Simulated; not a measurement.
# Lattice and modes of ZnS(1−x)Se(x) (zinc blende start)

Aim: how do volume, mixing energy and zone-centre response change with x in ZnS(1−x)Se(x) (zinc blende start)?

Calculated with an electronic-structure code; DFT LDA, scalar-relativistic, plane waves, PAW; PAW set soft_1.

Report form: the programs' logs are mostly left out.

## Step 1: The starting structure

It takes space group F-43m (No. 216, cubic). The conventional cell has a = 5.410 Å, b = 5.410 Å, c = 5.410 Å, α = 90.00°, β = 90.00°, γ = 90.00°. Nearest to S lie 4 Zn at 2.34 Å. Zn has 4 S at 2.34 Å nearest. Farther neighbours and most contacts between anions are not listed.

## Step 2: First relaxation: x = 0

The cell for x = 0 and its atoms are relaxed from a typed start.

input.yaml

```yaml
crystal:
  lattice:
    - [5.41, 0.0, 0.0]
    - [0.0, 5.41, 0.0]
    - [0.0, 0.0, 5.41]
  atoms:
    - { symbol: S, position: [0.25, 0.25, 0.25] }
    - { symbol: S, position: [0.75, 0.75, 0.25] }
    - { symbol: S, position: [0.75, 0.25, 0.75] }
    - { symbol: S, position: [0.25, 0.75, 0.75] }
    - { symbol: Zn, position: [0.0, 0.0, 0.0] }
    - { symbol: Zn, position: [0.5, 0.5, 0.0] }
    - { symbol: Zn, position: [0.5, 0.0, 0.5] }
    - { symbol: Zn, position: [0.0, 0.5, 0.5] }
kpoints:
  mp_grid: { grid: [6, 6, 6] }
hamiltonian:
  xc: lda
  pseudopotentials: { kind: paw, paw: { folder: soft_1 }, xc_functional: pbe }
scf:
  occupations: { method: gaussian, width: 0.02 }
output:
  forces: true
  stress: true
  eigenvalues: true
relax:
  adjacent_minimum: "off"
  f_tol: 0.004
  max_steps: 80
  cell: { stress_tol: 0.04 }
```

Launch:

```console
> dft run input.yaml --threads 4 --pin off --max-ram 16384MiB --backend cpu --events-out ev --progress --plain --runs-dir out
```

It took 20 s on 4 threads of Arm Neoverse V2, shared host; peak memory 0.58 GiB; 64 s of CPU time.

The steps of the relaxation:

| step | energy less that of the first step (eV) | largest force component (eV/Å) | pressure (GPa) | volume (Å³) |
| --- | --- | --- | --- | --- |
| 1 | 0.0000 | 0.0000 | -4.77 | 158.34 |
| 2 | -0.1329 | 0.0000 | -1.99 | 152.24 |
| 3 | -0.1571 | 0.0000 | 0.25 | 148.16 |
| 4 | -0.1573 | 0.0000 | 0.00 | 148.59 |
| 5* | -0.1538 | 0.0000 | 0.00 | 148.59 |

Relaxation steps marked * repeat the geometry before them on a plane-wave basis chosen anew for their cell, so energy and pressure can jump there.

Forces are held to the 96 operations that the run works with; a distortion that breaks them can't arise in this run.

| conventional cell, symmetrised | before | after | change |
| --- | --- | --- | --- |
| a (Å) | 5.410 | 5.297 | -2.1 % |
| b (Å) | 5.410 | 5.297 | -2.1 % |
| c (Å) | 5.410 | 5.297 | -2.1 % |
| volume (Å³/atom) | 19.79 | 18.57 | -6.2 % |

Numbers from this step:

| Item | Value |
| --- | --- |
| pressure | -2.67e-4 GPa |
| gap on the k-mesh | 2.120 eV |
| volume per atom | 18.57 Å³ |

The relaxation ends at 18.57 Å³/atom.

## Step 3: A member of the series: x = 0

The relaxation for x = 0 is finished with tight tolerances.

input.yaml, the sections that differ from step 2:

```yaml
crystal:
  lattice:
    - [5.2965999464, 0.0, 0.0]
    - [0.0, 5.2965999464, 0.0]
    - [0.0, 0.0, 5.2965999464]
  atoms:
    - { symbol: S, position: [0.25, 0.25, 0.25] }
    - { symbol: S, position: [0.75, 0.75, 0.25] }
    - { symbol: S, position: [0.75, 0.25, 0.75] }
    - { symbol: S, position: [0.25, 0.75, 0.75] }
    - { symbol: Zn, position: [0.0, 0.0, 0.0] }
    - { symbol: Zn, position: [0.5, 0.5, 0.0] }
    - { symbol: Zn, position: [0.5, 0.0, 0.5] }
    - { symbol: Zn, position: [0.0, 0.5, 0.5] }
scf:
  occupations: { method: fixed }
relax:
  adjacent_minimum: "off"
  f_tol: 0.001
  max_steps: 60
  cell: { stress_tol: 0.01 }
# kpoints, hamiltonian, output: as in step 2
```

Wall time 7.5 s (4 threads); peak memory 0.54 GiB.

Little changed from the start: no atom moved by 0.005 Å and no cell edge by 0.1 %.

The forces vanish by symmetry.

## Step 4: Modes of this member: x = 0

The zone-centre modes follow for x = 0, with the response to a field. This cell is a multiple of the primitive cell of the parent lattice, whose zone-edge modes fold onto its centre.

input.yaml: that of step 3 with these lines changed.

```diff
@@ -22,9 +22,6 @@
 output:
-  forces: true
-  stress: true
   eigenvalues: true
-relax:
-  adjacent_minimum: "off"
-  f_tol: 0.001
-  max_steps: 60
-  cell: { stress_tol: 0.01 }
+phonons:
+  method: dfpt
+  dielectric: true
+  rigid_motions: translations
```

The job ended after 78 s (4 threads; peak memory 2.3 GiB; 5 min of CPU time).

Numbers from this step:

```
sum-rule residual before enforcement                            : 3.12e-5 eV/Å²
miss of the charge sum rule                                     : 2.22e-4 e
estimated error of the dielectric tensor                        : 0.01674
estimated error of the Born charges                             : 0.01479 e
mean high-frequency dielectric constant                         : 6.178
largest Born charge (third of the trace)                        : -1.899 e
mean static dielectric constant                                 : 8.804
top of the zone-centre spectrum with the field                  : 347.1 cm⁻¹
highest mode at the zone centre of this cell (no LO-TO term)    : 334.5 cm⁻¹
lowest mode at the zone centre of this cell, translations apart : 92.41 cm⁻¹
```

Without the LO-TO term. Patterns of degenerate modes are one choice out of their space. Modes at Γ, with each element's share of the kinetic energy:

| mode | frequency (cm⁻¹) | S % | Zn % |
| --- | --- | --- | --- |
| 1 | 0.0 | 33 | 67 |
| 2 | 0.0 | 33 | 67 |
| 3 | 0.0 | 33 | 67 |
| 4 | 92.4 | 18 | 82 |
| 5 | 92.4 | 18 | 82 |
| 6 | 92.4 | 18 | 82 |
| 7 | 92.4 | 18 | 82 |
| 8 | 92.4 | 18 | 82 |
| 9 | 92.4 | 18 | 82 |
| 10 | 217.3 | 0 | 100 |
| 11 | 217.3 | 0 | 100 |
| 12 | 217.3 | 0 | 100 |
| 13 | 290.8 | 67 | 33 |
| 14 | 290.8 | 67 | 33 |
| 15 | 290.8 | 67 | 33 |
| 16 | 324.8 | 82 | 18 |
| 17 | 324.8 | 82 | 18 |
| 18 | 324.8 | 82 | 18 |
| 19 | 324.8 | 82 | 18 |
| 20 | 324.8 | 82 | 18 |
| 21 | 324.8 | 82 | 18 |
| 22 | 334.5 | 100 | 0 |
| 23 | 334.5 | 100 | 0 |
| 24 | 334.5 | 100 | 0 |

Displacements in mode 7 (92.4 cm⁻¹), the largest set to 1:
```
S1  -0.15 -0.15 -0.31
S2   0.44  0.60  0.31
S3  -0.44  0.15 -0.04
S4   0.15 -0.60  0.04
Zn5  0.08  0.00 -1.00
Zn6  0.60  0.42  1.00
Zn7 -0.60  0.00  0.12
Zn8 -0.08 -0.42 -0.12
```

Displacements in mode 13 (290.8 cm⁻¹), the largest set to 1:
```
S1  -0.04  0.07  1.00
S2  -0.04  0.07  1.00
S3  -0.04  0.07  1.00
S4  -0.04  0.07  1.00
Zn5  0.02 -0.03 -0.49
Zn6  0.02 -0.03 -0.49
Zn7  0.02 -0.03 -0.49
Zn8  0.02 -0.03 -0.49
```

Levels of the cell without the LO-TO term. Infrared lines, with heights relative to the strongest:

| position (cm⁻¹) | relative intensity |
| --- | --- |
| 92 | 0.0 |
| 217 | 0.0 |
| 291 | 100 |
| 325 | 0.0 |
| 334 | 0.0 |

Without the field, and with the three translations set apart, the lowest mode of the cell is real, 92.4 cm⁻¹, and the highest lies at 334.5 cm⁻¹.

The log warns of the k mesh: “the force constants stand on the 6×6×6 k-mesh, whose period is 12.30 times the interband length at k = (0.0000, 0.0000, 0.0000), direct gap 2.120 eV, under 14: take them and everything formed from them as unconverged”. So the frequencies of this run count as unconverged too.

## Step 5: First relaxation: x = 1

The cell for x = 1 and its atoms are relaxed from a typed start.

System of this step: ZnSe. It takes space group F-43m (No. 216, cubic). Conventional cell: a = 5.670 Å, b = 5.670 Å, c = 5.670 Å, α = 90.00°, β = 90.00°, γ = 90.00°. Nearest to Zn lie 4 Se at 2.46 Å. Se has 4 Zn at 2.46 Å nearest. Farther neighbours and most contacts between anions are not listed.

input.yaml

```yaml
crystal:
  lattice:
    - [5.67, 0.0, 0.0]
    - [0.0, 5.67, 0.0]
    - [0.0, 0.0, 5.67]
  atoms:
    - { symbol: Zn, position: [0.0, 0.0, 0.0] }
    - { symbol: Zn, position: [0.5, 0.5, 0.0] }
    - { symbol: Zn, position: [0.5, 0.0, 0.5] }
    - { symbol: Zn, position: [0.0, 0.5, 0.5] }
    - { symbol: Se, position: [0.25, 0.25, 0.25] }
    - { symbol: Se, position: [0.75, 0.75, 0.25] }
    - { symbol: Se, position: [0.75, 0.25, 0.75] }
    - { symbol: Se, position: [0.25, 0.75, 0.75] }
kpoints:
  mp_grid: { grid: [6, 6, 6] }
hamiltonian:
  xc: lda
  pseudopotentials: { kind: paw, paw: { folder: soft_1 }, xc_functional: pbe }
scf:
  occupations: { method: gaussian, width: 0.02 }
output:
  forces: true
  stress: true
  eigenvalues: true
relax:
  adjacent_minimum: "off"
  f_tol: 0.004
  max_steps: 80
  cell: { stress_tol: 0.04 }
```

It took 29 s on 4 threads; peak memory 0.73 GiB.

Relaxation path:

| step | energy less that of the first step (eV) | largest force component (eV/Å) | pressure (GPa) | volume (Å³) |
| --- | --- | --- | --- | --- |
| 1 | 0.0000 | 0.0000 | -3.47 | 182.28 |
| 2 | -0.1093 | 0.0000 | -0.68 | 174.22 |
| 3 | -0.1133 | 0.0000 | 0.07 | 172.38 |
| 4 | -0.1133 | 0.0000 | 0.00 | 172.56 |
| 5* | -0.1109 | 0.0000 | 0.00 | 172.56 |

Relaxation steps marked * repeat the geometry before them on a plane-wave basis chosen anew for their cell, so energy and pressure can jump there.

The run keeps the 96 symmetry operations that it works with, so distortions that break them were not tested.

| conventional cell, symmetrised | before | after | change |
| --- | --- | --- | --- |
| a (Å) | 5.670 | 5.567 | -1.8 % |
| b (Å) | 5.670 | 5.567 | -1.8 % |
| c (Å) | 5.670 | 5.567 | -1.8 % |
| volume (Å³/atom) | 22.79 | 21.57 | -5.3 % |

The relaxation ends at 21.57 Å³/atom.

The cell shrank by 5.3 % in volume.

## Step 6: A member of the series: x = 1

The relaxation for x = 1 is finished with tight tolerances.

input.yaml, the sections that differ from step 5:

```yaml
crystal:
  lattice:
    - [5.5672895205, 0.0, 0.0]
    - [0.0, 5.5672895205, 0.0]
    - [0.0, 0.0, 5.5672895205]
  atoms:
    - { symbol: Zn, position: [0.0, 0.0, 0.0] }
    - { symbol: Zn, position: [0.5, 0.5, 0.0] }
    - { symbol: Zn, position: [0.5, 0.0, 0.5] }
    - { symbol: Zn, position: [0.0, 0.5, 0.5] }
    - { symbol: Se, position: [0.25, 0.25, 0.25] }
    - { symbol: Se, position: [0.75, 0.75, 0.25] }
    - { symbol: Se, position: [0.75, 0.25, 0.75] }
    - { symbol: Se, position: [0.25, 0.75, 0.75] }
scf:
  occupations: { method: fixed }
relax:
  adjacent_minimum: "off"
  f_tol: 0.001
  max_steps: 60
  cell: { stress_tol: 0.01 }
# kpoints, hamiltonian, output: as in step 5
```

The job ended after 13 s (4 threads; peak memory 0.69 GiB; 50 s of CPU time).

Little changed from the start: no atom moved by 0.005 Å and no cell edge by 0.1 %.

The forces vanish by symmetry.

## Step 7: Modes of this member: x = 1

The zone-centre modes follow for x = 1, with the response to a field. This cell is a multiple of the primitive cell of the parent lattice, whose zone-edge modes fold onto its centre.

input.yaml: that of step 6 with these lines changed.

```diff
@@ -22,9 +22,6 @@
 output:
-  forces: true
-  stress: true
   eigenvalues: true
-relax:
-  adjacent_minimum: "off"
-  f_tol: 0.001
-  max_steps: 60
-  cell: { stress_tol: 0.01 }
+phonons:
+  method: dfpt
+  dielectric: true
+  rigid_motions: translations
```

Elapsed: 3 min, on 4 threads; peak memory 3.5 GiB.

Without the LO-TO term. Patterns of degenerate modes are one choice out of their space. Modes at Γ, with each element's share of the kinetic energy:

| mode | frequency (cm⁻¹) | Zn % | Se % |
| --- | --- | --- | --- |
| 1 | 0.0 | 45 | 55 |
| 2 | 0.0 | 45 | 55 |
| 3 | 0.0 | 45 | 55 |
| 4 | 69.7 | 60 | 40 |
| 5 | 69.7 | 60 | 40 |
| 6 | 69.7 | 60 | 40 |
| 7 | 69.7 | 60 | 40 |
| 8 | 69.7 | 60 | 40 |
| 9 | 69.7 | 60 | 40 |
| 10 | 199.8 | 0 | 100 |
| 11 | 199.8 | 0 | 100 |
| 12 | 199.8 | 0 | 100 |
| 13 | 205.1 | 100 | 0 |
| 14 | 205.1 | 100 | 0 |
| 15 | 205.1 | 100 | 0 |
| 16 | 217.8 | 55 | 45 |
| 17 | 217.8 | 55 | 45 |
| 18 | 217.8 | 55 | 45 |
| 19 | 223.3 | 40 | 60 |
| 20 | 223.3 | 40 | 60 |
| 21 | 223.3 | 40 | 60 |
| 22 | 223.3 | 40 | 60 |
| 23 | 223.3 | 40 | 60 |
| 24 | 223.3 | 40 | 60 |

Levels of the cell without the LO-TO term. Infrared lines, with heights relative to the strongest:

| position (cm⁻¹) | relative intensity |
| --- | --- |
| 70 | 0.0 |
| 200 | 0.0 |
| 205 | 0.0 |
| 218 | 100 |
| 223 | 0.0 |

Without the field, and with the three translations set apart, the lowest mode of the cell is real, 69.7 cm⁻¹, and the highest lies at 223.3 cm⁻¹.

The log warns of the k mesh: “the force constants stand on the 6×6×6 k-mesh, whose period is 9.37 times the interband length at k = (0.0000, 0.0000, 0.0000), direct gap 1.247 eV, under 14: take them and everything formed from them as unconverged”. So the frequencies of this run count as unconverged too.

## Step 8: First relaxation: x = 0.5

The cell for x = 0.5 and its atoms are relaxed from a typed start.

System of this step: Zn2SeS. It takes space group P-4m2 (No. 115, tetragonal). The conventional cell has a = 3.917 Å, b = 3.917 Å, c = 5.540 Å, α = 90.00°, β = 90.00°, γ = 90.00°. Nearest to S lie 4 Zn at 2.40 Å. Nearest to Zn lie 2 S at 2.40 Å and 2 Se at 2.40 Å. Se has 4 Zn at 2.40 Å nearest. Farther neighbours and most contacts between anions are not listed.

input.yaml

```yaml
crystal:
  lattice:
    - [5.54, 0.0, 0.0]
    - [0.0, 5.54, 0.0]
    - [0.0, 0.0, 5.54]
  atoms:
    - { symbol: S, position: [0.75, 0.25, 0.75] }
    - { symbol: S, position: [0.25, 0.75, 0.75] }
    - { symbol: Zn, position: [0.0, 0.0, 0.0] }
    - { symbol: Zn, position: [0.5, 0.5, 0.0] }
    - { symbol: Zn, position: [0.5, 0.0, 0.5] }
    - { symbol: Zn, position: [0.0, 0.5, 0.5] }
    - { symbol: Se, position: [0.25, 0.25, 0.25] }
    - { symbol: Se, position: [0.75, 0.75, 0.25] }
kpoints:
  mp_grid: { grid: [6, 6, 6] }
hamiltonian:
  xc: lda
  pseudopotentials: { kind: paw, paw: { folder: soft_1 }, xc_functional: pbe }
scf:
  occupations: { method: gaussian, width: 0.02 }
output:
  forces: true
  stress: true
  eigenvalues: true
relax:
  adjacent_minimum: "off"
  f_tol: 0.004
  max_steps: 80
  cell: { stress_tol: 0.04 }
```

The job ended after 56 s (4 threads; peak memory 0.74 GiB; 3.6 min of CPU time).

Step by step:

| step | energy less that of the first step (eV) | largest force component (eV/Å) | pressure (GPa) | volume (Å³) |
| --- | --- | --- | --- | --- |
| 1 | 0.0000 | 0.6660 | -3.81 | 170.03 |
| 2 | -0.1976 | 0.2762 | -1.44 | 163.49 |
| 3 | -0.2289 | 0.0209 | 0.29 | 159.63 |
| 4 | -0.2293 | 0.0096 | -0.05 | 160.31 |
| 5 | -0.2294 | 0.0009 | 0.00 | 160.22 |
| 6* | -0.2264 | 0.0010 | 0.00 | 160.22 |

Relaxation steps marked * repeat the geometry before them on a plane-wave basis chosen anew for their cell, so energy and pressure can jump there.

Forces are held to the 16 operations that the run works with; a distortion that breaks them can't arise in this run.

| cell as run | before | after | change |
| --- | --- | --- | --- |
| a (Å) | 5.540 | 5.431 | -2.0 % |
| b (Å) | 5.540 | 5.431 | -2.0 % |
| c (Å) | 5.540 | 5.432 | -2.0 % |
| volume (Å³/atom) | 21.25 | 20.03 | -5.8 % |

The atoms that moved most (Å, as changes of fractional coordinates times the final cell):

| atom | dx | dy | dz | length |
| --- | --- | --- | --- | --- |
| Zn6 | 0.000 | 0.000 | 0.073 | 0.073 |
| Zn5 | 0.000 | 0.000 | 0.073 | 0.073 |
| Zn4 | 0.000 | 0.000 | -0.073 | 0.073 |
| Zn3 | 0.000 | 0.000 | -0.073 | 0.073 |

The relaxation ends at 20.03 Å³/atom.

[end of part 1 of 2]

[Logs are printed without paths, hosts, clocks, repeated set-up lines and the standing remarks that a program may print on its own settings, such as how far it seeks lower states.]

[Hosts, paths, dates, database ids (printed as entryN), source tags and the programs' standing remarks are cut or masked in the printed files.]
